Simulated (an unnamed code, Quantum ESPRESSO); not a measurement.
## NbN (rock salt): bulk modulus from a few volumes

How stiff is rock salt NbN under hydrostatic load? Each row relaxes cell and atoms at a set pressure. The symmetry of the cell is held, so distortions that would lower it, which this phase may prefer, aren't tested. The phase is followed to these pressures whether or not it stays the stable one.

Calculated with the unnamed code, PBEsol, PAW files of the set soft_1, cutoff 600 eV, Fermi–Dirac smearing 0.05 eV, k-mesh 17×17×17, no spin polarisation, no spin-orbit coupling.

Reference cell, relaxed at zero pressure with PBEsol (Fm-3m): a = 3.0972 Å, b = 3.0972 Å, c = 3.0972 Å, α = 60.00°, β = 60.00°, γ = 60.00°.

```csv
atom,x,y,z
Nb,0.0000,0.0000,0.0000
N,0.5000,0.5000,0.5000
```

| V (Å³/atom) | V/V0 | P (GPa) | E − E0 (meV/atom) |
| --- | --- | --- | --- |
| 10.6345 | 1.0124 | −3.999 | 1.6 |
| 10.2126 | 0.9722 | 9.995 | 8.9 |
| 10.0816 | 0.9597 | 14.995 | 19.1 |
| 9.9588 | 0.9480 | 19.997 | 32.5 |
| 9.7344 | 0.9267 | 29.997 | 67.3 |

V0 = 10.5046 Å³ an atom, where the residual pressure P0 is −0.009 GPa. **Question.** Fit the Birch–Murnaghan law and give the pressure and the energy at V = 10.3530 Å³ an atom, a row left out above.

With the Eulerian strain f = ½[(V0/V)^(2/3) − 1] and F = (P − P0)/[3f(1 + 2f)^(5/2)], the third-order law is the line F = B0 + (3/2) B0 (B′ − 4) f.

```csv
f,F (GPa)
0.02604,338.35
0.01811,336.98
0.01389,336.23
0.00949,335.41
−0.00408,332.73
```

A straight line through the 5 rows: the means are 0.01269 for f and 335.94 for F, Σ(Δx)² = 0.0005005 and ΣΔxΔy = 0.09369, so the slope is 0.09369/0.0005005 = 187.18 and the intercept 335.94 − (187.18)(0.01269) = 333.56.

Hence B0 = 333.6 GPa and B′ = 4 + (187.2)/(1.5 × 333.6) = 4.37. For the withheld volume f = 0.00487, F = 334.48 GPa and P = 5.00 GPa. The run itself gives 5.00 GPa, so the estimate misses by 0.00 GPa, a rounding's worth.

Integrating the same law gives E − E0 = (9/2) B0 V0 f²[1 + (B′ − 4) f] + P0(V0 − V), with 1 GPa Å³ = 6.2415 meV: 2.3 meV an atom. The run itself gives 2.3 meV, so the estimate misses by 0.0 meV, a rounding's worth.

The same fit over all rows at other levels or in other programs gives B0 = 334 GPa with PBEsol (Quantum ESPRESSO, GBRV).

Measured cost of this study's runs, whether or not they are used above (cell relaxation, PBEsol, NbN, 2 atoms, k-mesh 17×17×17), on shared hosts:

| program | cutoff | hardware | runs | wall time |
| --- | --- | --- | --- | --- |
| unnamed code | 600 eV | 4 threads of Arm Neoverse V1 | 8 | 3.3 to 7.4 s each |

[Logs are printed without paths, hosts, clocks, repeated set-up lines and the standing remarks that a program may print on its own settings, such as how far it seeks lower states.]

[This study's Quantum ESPRESSO runs used version 7.5.]
